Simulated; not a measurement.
## NiBi in the NiAs structure: does it carry moments?

Aim: find out whether NiBi in the NiAs structure keeps magnetic moments.

Method: PBE with U = 4.8 eV on Ni d, ortho-atomic projectors; plane waves, U on orthogonalised atomic orbitals unless named otherwise, collinear spin, no spin–orbit coupling.

Report form: the programs' logs are mostly left out.

## 1. The structure

It takes space group P6_3/mmc (No. 194, hexagonal). Conventional cell: a = 4.044 Å, b = 4.044 Å, c = 5.253 Å, α = 90.00°, β = 90.00°, γ = 120.00°. Ni has 2 Ni at 2.63 Å and 6 Bi at 2.68 Å nearest. Nearest to Bi lie 6 Ni at 2.68 Å. NiAs prototype, lattice guessed from radii. Farther neighbours are not listed.

This cell was built for the study (NiAs prototype, lattice guessed from radii), not taken from an experiment; the compound need not form in this structure.

The cell was relaxed beforehand under PBEsol with U = 6 eV on Ni d, ortho-atomic projectors, from parallel moments.

## 2. Which atoms carry moments

One run in the crystal's own cell, under PBE with U = 4.8 eV on Ni d, ortho-atomic projectors, shows which elements keep a moment. Transition or f elements with 0.3 μB or more enter the spin model; moments induced on other atoms do not.

input.yaml

```yaml
crystal:
  lattice:
    - [4.043586524, 0.0, 0.0]
    - [-2.021793262, 3.501848652, 0.0]
    - [0.0, 0.0, 5.25263773]
  atoms:
    - { symbol: Ni, position: [0.0, 0.0, 0.0], spin: 1.0 }
    - { symbol: Ni, position: [0.0, 0.0, 0.5], spin: 1.0 }
    - { symbol: Bi, position: [0.333333333, 0.666666667, 0.25] }
    - { symbol: Bi, position: [0.666666667, 0.333333333, 0.75] }
magnetization:
  spin_polarized: true
kpoints:
  mp_grid: { grid: [11, 11, 8] }
hamiltonian:
  xc: pbe
  hubbard:
    sites: [{ species: Ni, l: d, u_eff: 4.8 }]
    projectors: ortho-atomic
scf:
  occupations: { method: fermi_dirac, width: 0.1 }
output:
  eigenvalues: true
```

Started as:

```sh
$ dft run input.yaml --threads 4 --pin off --max-ram 8192MiB --backend cpu --events-out ev --progress --plain --runs-dir out
```

Elapsed: 12 s, on 4 threads of Arm Neoverse V2, shared host; peak memory 0.7 GiB; 48 s of CPU time.

No atom keeps a moment above 0.05 μB.

The run ends non-magnetic; no element reaches 0.3 μB.

## 3. Parallel+ start

The parallel start is run again with a narrower occupation width, which is kinder to small moments.

input.yaml, as its differences from that of step 2:

```diff
@@ -20,3 +20,3 @@
 scf:
-  occupations: { method: fermi_dirac, width: 0.1 }
+  occupations: { method: fermi_dirac, width: 0.08 }
 output:
```

Elapsed: 13 s, on 4 threads; peak memory 0.7 GiB.

No atom keeps a moment above 0.05 μB.

The run ends non-magnetic.

## 4. Compensated +− start

Some crystals lose a parallel moment but keep an opposed one, so this pattern is tried.

input.yaml, the sections that differ from step 3:

```yaml
crystal:
  lattice:
    - [4.043586524, 0.0, 0.0]
    - [-2.021793262, 3.501848652, 0.0]
    - [0.0, 0.0, 5.25263773]
  atoms:
    - { symbol: Ni, position: [0.0, 0.0, 0.0], spin: 1.0 }
    - { symbol: Ni, position: [0.0, 0.0, 0.5], spin: -1.0 }
    - { symbol: Bi, position: [0.333333333, 0.666666667, 0.25] }
    - { symbol: Bi, position: [0.666666667, 0.333333333, 0.75] }
output:
  eigenvalues: true
  write_density: true
  write_potential: true
  elf: true
  volumetric_format: npy
# magnetization, kpoints, hamiltonian, scf: as in step 3
```

Wall time 47 s (4 threads); peak memory 1 GiB; 3.1 min of CPU time.

No atom keeps a moment above 0.05 μB.

The run ends non-magnetic.

## 5. Compensated q=(0,1/2,0) +−+− start

input.yaml, the sections that differ from step 4:

```yaml
crystal:
  lattice:
    - [4.043586524, 0.0, 0.0]
    - [-4.043586524, 7.003697304, 0.0]
    - [0.0, 0.0, 5.25263773]
  atoms:
    - { symbol: Ni, position: [0.0, 0.0, 0.0], spin: 1.0 }
    - { symbol: Ni, position: [0.0, 0.5, 0.0], spin: -1.0 }
    - { symbol: Ni, position: [0.0, 0.0, 0.5], spin: 1.0 }
    - { symbol: Ni, position: [0.0, 0.5, 0.5], spin: -1.0 }
    - { symbol: Bi, position: [0.333333333, 0.3333333335, 0.25] }
    - { symbol: Bi, position: [0.333333333, 0.8333333335, 0.25] }
    - { symbol: Bi, position: [0.666666667, 0.1666666665, 0.75] }
    - { symbol: Bi, position: [0.666666667, 0.6666666665, 0.75] }
kpoints:
  mp_grid: { grid: [12, 6, 8] }
output:
  eigenvalues: true
# magnetization, hamiltonian, scf: as in step 4
```

Wall time 2.6 min (4 threads); peak memory 3.3 GiB; 10 min of CPU time.

No atom keeps a moment above 0.05 μB.

The run ends non-magnetic.

## 6. What came out

```json
{"start “parallel ++”": "non-magnetic", "start “compensated +−”": "non-magnetic", "start “compensated q=(0,1/2,0) +−+−”": "non-magnetic"}
```

NiBi in the NiAs structure keeps no moment at this level from any start that finished. The cell was built from a prototype and relaxed; a distortion that needs a larger cell, or another structure that the compound may prefer, is not captured.

[Logs and program files are shortened in this print: banners, set-up blocks, solver, clock and traceback lines can be left out without a mark of their own.]

[Logs are printed without paths, hosts, clocks, repeated set-up lines and the standing remarks that a program may print on its own settings, such as how far it seeks lower states.]

[Hosts, paths, dates, database ids (printed as entryN), source tags and the programs' standing remarks are cut or masked in the printed files.]

[Where a cell is said to come from a database of computed structures, the database is the Materials Project.]
